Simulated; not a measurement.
# GaN monolayer under uniaxial strain along a, the zigzag direction, with the width clamped, part 2 of 2

Wanted: the shifts of the zone-centre modes of GaN monolayer with strain.

DFT PBE, scalar-relativistic, plane waves, PAW; PAW set soft_1.

So far. Step 3 (Tight relaxation): The forces vanish by symmetry, within the tolerances set.

## 4. Zone-centre response at rest

The force constants come from the linear response of the density to a displacement.

The modes at rest are the reference of the series.

Contents of input.yaml:

```yaml
crystal:
  lattice:
    - [3.2121250345, 0.0, 0.0]
    - [-1.6060625173, 2.78178188, 0.0]
    - [0.0, 0.0, 23.8]
  atoms:
    - { symbol: Ga, position: [0.3333333333, 0.6666666667, 0.4201680672] }
    - { symbol: "N", position: [0.6666666667, 0.3333333333, 0.4201680672] }
  periodic: [true, true, false]
kpoints:
  mp_grid: { grid: [9, 9, 1] }
hamiltonian:
  xc: pbe
  pseudopotentials: { kind: paw, paw: { folder: soft_1 } }
scf:
  occupations: { method: fixed }
output:
  eigenvalues: true
phonons:
  method: dfpt
```

Launch:

```sh
> dft run input.yaml --threads 4 --pin off --max-ram 16384MiB --backend cpu --events-out ev --progress --plain --runs-dir out
```

Numbers of over 12 decimals in the logs are rounded to 6 here.

The program printed:

```text
Warning: crystal.symmetry: narrowed to the stabiliser of the run's FFT grids — unitary ops 12 → 6. A phonons.method: dfpt run fills in the rows of the dynamical matrix that it does not solve by its symmetry operations, which is exact only for operations that map its FFT grids onto themselves: filled in by any other, the frequencies could depend on the order in which like atoms are typed, or, by more than the grids' own error, on where the crystal sits among the grids' points. Excluded: 6 operations. The run can therefore solve more perturbations, solve them on more k-points, or both, and cost more. [rest of the remark cut]
[...]
Crystal: 2 atoms, lattice volume = 212.663 Å³
Basis set: ecut = 420 eV, 4207 PW (Γ), exchange–correlation on 48×48×320 points (8 copies of the dense FFT grid, shifted against one another)
Bands: 13, of which v1, the nominal top of the filled ones, is band 9 counted from 1 (8 counted from 0)
Symmetry: 12 space group operations
k-points: 25 of 81 (irreducible under 2 space group operations, time reversal used)
[...]
SCF iter   1: F=—  HF=-4170.025465 eV  |F-HF|=—  |Δ(HF+E_count)|=         —  Δρ=6.08e-2  dr2=1.02e1  ethr=3.10e-3  ⟨swp⟩=5.9  Hψ=1891  notcnv=0  defer=47
[...]
SCF iter  11: F=-4167.211814 eV  HF=-4167.211814 eV  |F-HF|=3.73e-11  |Δ(HF+E_count)|=   6.03e-9  Δρ=1.56e-7  dr2=2.48e-11  ethr=1.00e-12  ⟨swp⟩=15.3  Hψ=3658  notcnv=0
SCF 1 converged in 11 iterations: F = -4167.211814 eV  dr2 = 2.48e-11
[...]
DFPT response loops at Γ: preconditioner auto → none (the input reference at scf.mixing.eps_inf says where Resta's filter doesn't serve); β = 0.50; Broyden in place of MSR1
SCF converged after 11 iterations
Free energy (F): -4167.211814 eV
[...]
Internal energy: -4167.211814 eV  (E = F + TS)
E sigma→0 (E₀):  -4167.211814 eV
Fermi energy:    -5.293979 eV
[...]
--- Band table (eV; the first three rows and the last of 25) ---
  k-point 0: bands = [... 5 lower, -17.7568, -7.8617, -5.5925, -5.5925, -3.1385, -0.5275 (-0.5304°), -0.1463, 0.5902]
  k-point 1: bands = [... 5 lower, -17.6895, -7.6685, -6.5986, -5.8365, -2.4214, -0.3625 (-0.3645°), 0.1571, 0.7866]
  k-point 2: bands = [... 5 lower, -17.4703, -8.3582, -7.1262, -6.4018, -1.3748, -0.0088 (-0.0091°), 0.9270, 1.3386]
  k-point 24: bands = [... 5 lower, -16.7981, -10.2607, -8.1963, -5.9953, -0.0372, 0.6026, 2.7159, 2.8695]
  ° read free of the cell's end (the report's vacuum.weakly_bound_levels)
--- Phonons (Γ-DFPT): 4 representative perturbations + reference, on 25 of 81 k-points (Σ response iterations 22) ---
  ASR residual: 4.866e-4 → 0.000e0 eV/Å²; symmetrization residual: 4.208e-6 eV/Å²
  The last average, over the group as it would stand without the narrowing to the FFT grids, took up to 3.553e-15 eV/Å² of the zone centre's force constants
  ASR residual per site (eV/Å²): 4.87e-4 1.16e-4
  Γ frequencies (cm⁻¹): 0.00 0.00 0.00 284.11 701.68 701.68
  non-analytic LO–TO correction: not included (Born effective charges unavailable; polar crystals: no LO–TO splitting at Γ)
```

It took 5.6 s on 4 threads of AMD EPYC 9R45, shared host; peak memory 0.73 GiB.

In the SCF lines HF is the Harris–Foulkes energy and dr2 the Hartree energy of the density residual, in eV; the loop may stop once dr2 is under the threshold and the program's other checks hold. Hψ counts applications of the Hamiltonian.

Numbers from this step:

* sum-rule residual before enforcement: 4.87e-4 eV/Å²
* point group: -6m2
* highest optical mode at the zone centre (no LO-TO term): 701.7 cm⁻¹
* lowest optical zone-centre mode: 284.1 cm⁻¹

Without the LO-TO term. Patterns of degenerate modes are one choice out of their space. The modes at Γ (shares of kinetic energy by element, %):

```csv
mode,frequency (cm⁻¹),symmetry,Ga %,N %
1,0.0,acoustic,83,17
2,0.0,acoustic,83,17
3,0.0,acoustic,83,17
4,284.1,A2'',17,83
5,701.7,E',17,83
6,701.7,E',17,83
```

Displacements in mode 4 (284.1 cm⁻¹), the largest set to 1:
```
Ga1  0.00  0.00 -0.20
N2   0.00  0.00  1.00
```

Displacements in mode 6 (701.7 cm⁻¹), the largest set to 1:
```
Ga1  0.00 -0.20  0.00
N2   0.00  1.00  0.00
```

Before it was imposed, the acoustic sum rule was missed by 4.9e-4 eV/Å². Small misses are needed for a sound result but don't prove that mesh and cutoff are converged. The lowest optical mode is real, 284 cm⁻¹.

## 5. A member of the series: uniaxial strain of +5 % along a, the zigzag direction, with the width clamped

The cell takes a uniaxial strain of +5 % along a, the zigzag direction, with the width clamped. The cell is held, and the atoms relax in it.

input.yaml, the sections that differ from step 4:

```yaml
crystal:
  lattice:
    - [3.3727312861, 0.0, 0.0]
    - [-1.6863656431, 2.78178188, 0.0]
    - [0.0, 0.0, 23.8]
  atoms:
    - { symbol: Ga, position: [0.3309093422, 0.6618186844, 0.4201680672] }
    - { symbol: "N", position: [0.6690906578, 0.3381813156, 0.4201680672] }
  periodic: [true, true, false]
output:
  forces: true
  stress: true
  eigenvalues: true
relax:
  adjacent_minimum: "off"
  f_tol: 0.001
  max_steps: 60
# kpoints, hamiltonian, scf: as in step 4
# phonons: removed
```

The program printed:

```text
[...]
--- Relaxed structure (5 steps of the walk, 5 accepted, 0 SCFs on fresh bases) ---
  F+E_penalty+E_count = -4167.12438071 eV   max|allowed force component| = 1.314e-5 eV/Å
  cell:  # Å, volume = 223.2964 Å³
    - [3.3727312861, 3.0310906366178384e-11, 0.0]
    - [-1.686365643075, 2.781782, 0.0]
    - [0.0, 0.0, 23.8]
  atoms:
    - { symbol: Ga, position: [0.330406, 0.660813, 0.420168] }
    - { symbol: N, position: [0.669594, 0.339187, 0.420168] }
[key lines of the parts left out:]
SCF converged after 2 iterations
Free energy (F): -4167.124381 eV
Fermi energy:    -5.314545 eV
P = ½ c Tr σ = -4.2041 N/m
```

Run time: 4 s. Hardware: 4 threads; peak memory 0.55 GiB.

No atom moved by 0.005 Å in the relaxation.

Numbers from this step:

```
gap on the k-mesh : 1.657 eV
area per atom     : 4.691 Å²
```

The largest force component left is 0.031 meV/Å.

## 6. Zone-centre modes of the member: uniaxial strain of +5 % along a, the zigzag direction, with the width clamped

The zone-centre modes follow for uniaxial strain of +5 % along a, the zigzag direction, with the width clamped.

input.yaml, the sections that differ from step 5:

```yaml
crystal:
  lattice:
    - [3.3727312861, 0.0, 0.0]
    - [-1.6863656431, 2.78178188, 0.0]
    - [0.0, 0.0, 23.8]
  atoms:
    - { symbol: Ga, position: [0.3304064518, 0.6608129037, 0.4201680672] }
    - { symbol: "N", position: [0.6695935482, 0.3391870963, 0.4201680672] }
  periodic: [true, true, false]
output:
  eigenvalues: true
phonons:
  method: dfpt
# kpoints, hamiltonian, scf: as in step 5
# relax: removed
```

The program printed:

```text
[...]
Crystal: 2 atoms, lattice volume = 223.296 Å³
Basis set: ecut = 420 eV, 4443 PW (Γ), exchange–correlation on 48×48×320 points (8 copies of the dense FFT grid, shifted against one another)
Bands: 13, of which v1, the nominal top of the filled ones, is band 9 counted from 1 (8 counted from 0)
Symmetry: 4 space group operations
k-points: 25 of 81 (irreducible under 2 space group operations, time reversal used)
[...]
SCF iter   1: F=—  HF=-4169.787329 eV  |F-HF|=—  |Δ(HF+E_count)|=         —  Δρ=5.80e-2  dr2=9.94e0  ethr=3.10e-3  ⟨swp⟩=5.7  Hψ=1879  notcnv=0  defer=48
[...]
SCF iter  12: F=-4167.124381 eV  HF=-4167.124381 eV  |F-HF|=1.82e-12  |Δ(HF+E_count)|=  9.55e-11  Δρ=2.91e-8  dr2=2.14e-12  ethr=1.00e-12  ⟨swp⟩=14.0  Hψ=2867  notcnv=0
SCF 1 converged in 12 iterations: F = -4167.124381 eV  dr2 = 2.14e-12
[...]
SCF converged after 12 iterations
Free energy (F): -4167.124381 eV
[...]
Internal energy: -4167.124381 eV  (E = F + TS)
E sigma→0 (E₀):  -4167.124381 eV
Fermi energy:    -5.314545 eV
[...]
--- Band table (eV; the first three rows and the last of 25) ---
  k-point 0: bands = [... 5 lower, -17.9155, -7.6698, -5.9642, -5.6018, -3.6571, -0.5692 (-0.5715°), -0.2516, 0.5588]
  k-point 1: bands = [... 5 lower, -17.8303, -7.4838, -6.6183, -6.2031, -2.8682, -0.4174 (-0.4189°), 0.0272, 0.7500]
  k-point 2: bands = [... 5 lower, -17.5633, -8.2851, -6.9633, -6.7539, -1.8492, -0.1094 (-0.1096°), 0.7245, 1.2985]
  k-point 24: bands = [... 5 lower, -17.0368, -10.2910, -8.0607, -6.0047, -0.3346, 0.2055, 2.3784, 2.5938]
  ° read free of the cell's end (the report's vacuum.weakly_bound_levels)
[...]
ASR residual: 7.979e-5 → 0.000e0 eV/Å²; symmetrization residual: 1.887e-6 eV/Å²
[...]
ASR residual per site (eV/Å²): 8.95e-6 7.98e-5
  Γ frequencies (cm⁻¹): 0.00 0.00 0.00 294.27 609.34 626.42
[...]
```

The job ended after 6.7 s (4 threads; peak memory 0.76 GiB; 24 s of CPU time).

Numbers from this step:

```
sum-rule residual before enforcement                    : 7.98e-5 eV/Å²
point group                                             : mm2
highest optical mode at the zone centre (no LO-TO term) : 626.4 cm⁻¹
lowest optical zone-centre mode                         : 294.3 cm⁻¹
```

Without the LO-TO term. Patterns of degenerate modes are one choice out of their space. Modes at Γ, with each element's share of the kinetic energy:

```csv
mode,frequency (cm⁻¹),symmetry,Ga %,N %
1,0.0,acoustic,83,17
2,0.0,acoustic,83,17
3,0.0,acoustic,83,17
4,294.3,B1,17,83
5,609.3,B2,17,83
6,626.4,A1,17,83
```

Displacements in mode 4 (294.3 cm⁻¹), the largest set to 1:
```
Ga1  0.00  0.00 -0.20
N2   0.00  0.00  1.00
```

Displacements in mode 5 (609.3 cm⁻¹), the largest set to 1:
```
Ga1 -0.20  0.00  0.00
N2   1.00  0.00  0.00
```

The lowest optical mode is real, 294 cm⁻¹, and the highest lies at 626.4 cm⁻¹.

Between step 4 and this run (strain 5 %) the value for the highest optical mode at the zone centre (no LO-TO term) moves from 702 cm⁻¹ to 626 cm⁻¹ (-11 %).

## 7. A member of the series: uniaxial strain of -3 % along a, the zigzag direction, with the width clamped

The cell takes a uniaxial strain of -3 % along a, the zigzag direction, with the width clamped. The cell is held, and the atoms relax in it.

input.yaml, the sections that differ from step 6:

```yaml
crystal:
  lattice:
    - [3.1157612836, 0.0, 0.0]
    - [-1.5578806418, 2.78178188, 0.0]
    - [0.0, 0.0, 23.8]
  atoms:
    - { symbol: Ga, position: [0.3347630371, 0.6695260742, 0.4201680672] }
    - { symbol: "N", position: [0.6652369629, 0.3304739258, 0.4201680672] }
  periodic: [true, true, false]
output:
  forces: true
  stress: true
  eigenvalues: true
relax:
  adjacent_minimum: "off"
  f_tol: 0.001
  max_steps: 60
# kpoints, hamiltonian, scf: as in step 6
# phonons: removed
```

The program printed:

```text
[...]
Crystal: 2 atoms, lattice volume = 206.283 Å³
Basis set: ecut = 420 eV, 4019 PW (Γ), exchange–correlation on 48×48×320 points (8 copies of the dense FFT grid, shifted against one another)
Bands: 13, of which v1, the nominal top of the filled ones, is band 9 counted from 1 (8 counted from 0)
Symmetry: 4 space group operations
[...]
° read free of the cell's end (the report's vacuum.weakly_bound_levels)
--- Relaxed structure (5 steps of the walk, 5 accepted, 0 SCFs on fresh bases) ---
  F+E_penalty+E_count = -4167.17618744 eV   max|allowed force component| = 1.830e-5 eV/Å
  cell:  # Å, volume = 206.2834 Å³
    - [3.1157612836, 0.0, 0.0]
    - [-1.5578806418, 2.78178188, 0.0]
    - [0.0, 0.0, 23.8]
  atoms:
    - { symbol: Ga, position: [0.335521, 0.671041, 0.420168] }
    - { symbol: N, position: [0.664479, 0.328959, 0.420168] }
[key lines of the parts left out:]
SCF converged after 3 iterations
Free energy (F): -4167.176187 eV
Fermi energy:    -5.274641 eV
P = ½ c Tr σ = 3.2014 N/m
```

It took 3.9 s on 4 threads; peak memory 0.55 GiB.

Relaxation path:

```csv
step,energy less that of the first step (eV),largest force component (eV/Å)
1,0.0000,0.2056
2,-0.0005,0.1341
3,-0.0009,0.0036
4,-0.0009,0.0030
5,-0.0009,0.0000
```

Forces are held to the 4 operations that the run works with; a distortion that breaks them can't arise in this run.

Numbers from this step:

```yaml
gap_on_the_k_mesh: 2.402 eV
area_per_atom: 4.334 Å²
```

The largest force component left is 0.026 meV/Å.

## 8. Zone-centre modes of the member: uniaxial strain of -3 % along a, the zigzag direction, with the width clamped

The zone-centre modes follow for uniaxial strain of -3 % along a, the zigzag direction, with the width clamped.

input.yaml, the sections that differ from step 7:

```yaml
crystal:
  lattice:
    - [3.1157612836, 0.0, 0.0]
    - [-1.5578806418, 2.78178188, 0.0]
    - [0.0, 0.0, 23.8]
  atoms:
    - { symbol: Ga, position: [0.3355206297, 0.6710412595, 0.4201680672] }
    - { symbol: "N", position: [0.6644793703, 0.3289587405, 0.4201680672] }
  periodic: [true, true, false]
output:
  eigenvalues: true
phonons:
  method: dfpt
# kpoints, hamiltonian, scf: as in step 7
# relax: removed
```

The program printed:

```text
[...]
Crystal: 2 atoms, lattice volume = 206.283 Å³
Basis set: ecut = 420 eV, 4019 PW (Γ), exchange–correlation on 48×48×320 points (8 copies of the dense FFT grid, shifted against one another)
Bands: 13, of which v1, the nominal top of the filled ones, is band 9 counted from 1 (8 counted from 0)
Symmetry: 4 space group operations
[...]
k-point 2: bands = [... 5 lower, -17.4114, -8.4399, -7.2286, -6.1281, -1.1507, 0.0386 (0.0382°), 1.0390, 1.3585]
  k-point 24: bands = [... 5 lower, -16.6381, -10.2132, -8.2856, -5.9838, 0.1641, 0.8406, 2.9363, 3.0557]
  ° read free of the cell's end (the report's vacuum.weakly_bound_levels)
[...]
ASR residual: 7.092e-5 → 0.000e0 eV/Å²; symmetrization residual: 1.414e-6 eV/Å²
[...]
ASR residual per site (eV/Å²): 1.38e-5 7.09e-5
  Γ frequencies (cm⁻¹): 0.00 0.00 0.00 270.45 747.69 760.02
[...]
[key lines of the parts left out:]
SCF converged after 11 iterations
Free energy (F): -4167.176187 eV
Fermi energy:    -5.274637 eV
```

Run time: 6 s. Hardware: 4 threads; peak memory 0.73 GiB.

Numbers from this step:

- sum-rule residual before enforcement: 7.09e-5 eV/Å²
- highest optical mode at the zone centre (no LO-TO term): 760.0 cm⁻¹
- lowest optical zone-centre mode: 270.4 cm⁻¹

Without the LO-TO term. Patterns of degenerate modes are one choice out of their space. The modes at Γ (shares of kinetic energy by element, %):

```csv
mode,frequency (cm⁻¹),symmetry,Ga %,N %
1,0.0,acoustic,83,17
2,0.0,acoustic,83,17
3,0.0,acoustic,83,17
4,270.4,B1,17,83
5,747.7,B2,17,83
6,760.0,A1,17,83
```

The lowest optical mode is real, 270 cm⁻¹, and the highest lies at 760.0 cm⁻¹.

For the highest optical mode at the zone centre (no LO-TO term), step 4 gave 702 cm⁻¹; this run, with strain -3 %, gives 760 cm⁻¹ (+8 %).

## 9. All members side by side

The members are set side by side, also those not shown above.

Energies are extrapolated to zero smearing, and E0 is that at rest; the cell is clamped and the atoms are relaxed. State of the crystal along the series:

```csv
strain (%),E - E0 (meV/atom),gap on mesh (eV)
-3,17.81,2.402
-2,7.803,2.325
-1,1.934,2.243
0,0,2.155
1,1.874,2.064
2,7.353,1.968
3,16.27,1.868
4,28.46,1.764
5,43.72,1.657
```

Optical modes are counted from below at rest and tracked from member to member by their patterns, and modes that stay within 0.3 cm⁻¹ of each other stand once; labels, where given, are those at rest, then, where named, those of the strained cell; the cell is clamped and the atoms are relaxed. Optical modes along the series:

```csv
strain (%),optical mode 1 A2'' (cm⁻¹),optical mode 2 E' to A1 single part (cm⁻¹),optical mode 3 E' single part (cm⁻¹)
-3,270.4,760,747.7
-2,275.7,739.5,733.2
-1,280.2,720.1,717.9
0,284.1,701.7,701.7
1,287.3,684.4,684.6
2,289.9,668.2,666.9
3,291.9,653.2,648.4
4,293.4,639.2,629.2
5,294.3,626.4,609.3
```

Value and slope at zero strain of a cubic (a lower polynomial where under five rows exist) through the rows within 2 % of rest. Slopes at rest:

```csv
mode,frequency (cm⁻¹),shift per percent of strain (cm⁻¹)
optical mode 1 A2'',284.1,3.52
optical mode 2 E' to A1 single part,701.7,-17.83
optical mode 3 E' single part,701.7,-16.61
```

## 10. Summary of results

```json
{"members": "9", "highest optical mode at the zone centre (no LO-TO term), at rest": "701.7 cm⁻¹", "optical mode 1 A2'', shift per percent": "3.52 cm⁻¹", "optical mode 2 E' to A1 single part, shift per percent": "-17.83 cm⁻¹", "optical mode 3 E' single part, shift per percent": "-16.61 cm⁻¹"}
```

**Reading.** The strain lowers the symmetry: the level at 701.7 cm⁻¹ splits, into 626.4 and 609.3 cm⁻¹ at +5 %. The fastest shift in the table of slopes is -17.8 cm⁻¹ for each percent (optical mode 2 E' to A1 single part). The width is clamped, so the contraction across the strain that a free sheet shows is left out. These are harmonic frequencies at zero temperature: anharmonic shifts, linewidths and thermal expansion are left out. The starting cell was built on a prototype and not taken from a measurement. Only the zone centre was solved, so an instability at another wavevector cannot show here. In a sheet the LO-TO splitting vanishes at the zone centre, so no such term is missing here.

[Logs are printed without paths, hosts, clocks, repeated set-up lines and the standing remarks that a program may print on its own settings, such as how far it seeks lower states.]

[Hosts, paths, dates, database ids (printed as entryN), source tags and the programs' standing remarks are cut or masked in the printed files.]
